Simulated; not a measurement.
# 1T-CdCl2 4 layers, AA: dipole of the cell against applied field, fitted and tested on a withheld row

System: 1T-CdCl2 4 layers, AA, 8 Cl and 4 Cd in the cell. Cell as run: a = 3.853, b = 3.853, c = 38.478 Å, angles 90.0, 90.0, 120.0°, 12 atoms. From the study “4-layer 1T-CdCl2 (AA) in a perpendicular field”.

Method: plane-wave DFT, PBE-D3(BJ), built-in PAW; response to a field along the normal, atoms held. The program's warnings: xc potential rough in thin density. Semilocal functionals give gaps that are too small, and excitons are not included. Spin-orbit coupling is left out, which matters for the bands of elements this heavy.

Computed values, one withheld:

```tsv
applied field (V/Å)	dipole of the cell (e·Å)
-0.1	-0.1123
0	0.0000
0.1	?
0.2	0.2246
0.3	0.3370
```

Q: What dipole of the cell should the row at applied field = 0.1 V/Å hold? Fit a suitable law to the other rows.

**Law.** In a weak field the induced dipole is proportional to the field, so the points should lie on a straight line whose intercept is the permanent dipole. In symbols, p = c0 + c1 F, with dipole of the cell in e·Å.

**Fit.** Least squares on 4 rows: the means are 0.1 for F and 0.112325 for the value; the sums about the means are Sxx = 0.1 and Sxy = 0.11232. So c1 = Sxy/Sxx = 1.1232 and c0 = 0.112325 − c1 × 0.1 = 5.0000e-6.

```tsv
applied field (V/Å)	computed	fit	computed − fit
-0.1	-0.1123	-0.11231	0.00002
0	0.0000	0.00001	-0.00001
0.2	0.2246	0.22465	-0.00005
0.3	0.3370	0.33696	0.00004
```

The slope, 1.12 e Å²/V, is the response of the cell; times 14.40 eV Å it is a polarisability volume α of 16.2 Å³. Over the cell's area of 12.86 Å², 4πα/A = 15.8 Å, which in a slab model is d (1 − 1/ε).

**Prediction.** At applied field = 0.1 V/Å the law predicts 0.11233 e·Å. The computed value is 0.1123 e·Å, within one unit of its last digit of the prediction. The row lies between fitted rows, so this is an interpolation. The miss is of the size of the rounding of the printed values.

Wall times in the study that this comes from, which may hold more runs than are used here (PBE-D3(BJ), CdCl2, 12 atoms, k-mesh 12×12×1, cutoff 420 eV), all on 4 threads of Intel Xeon at 2.50GHz (Skylake/Cascade Lake), shared host:

| run | runs | wall time |
| --- | --- | --- |
| SCF, bands and DOS | 1 | 93 s |
| SCF and bands | 4 | 89 to 94 s each |

[Logs are printed without paths, hosts, clocks, repeated set-up lines and the standing remarks that a program may print on its own settings, such as how far it seeks lower states.]

[Hosts, paths, dates, database ids (printed as entryN), source tags and the programs' standing remarks are cut or masked in the printed files.]

[Maps of the electrostatic potential energy from the program leave out the sawtooth potential of an applied field or a dipole correction, so their vacuum need not be flat; planar profiles and work functions include it.]
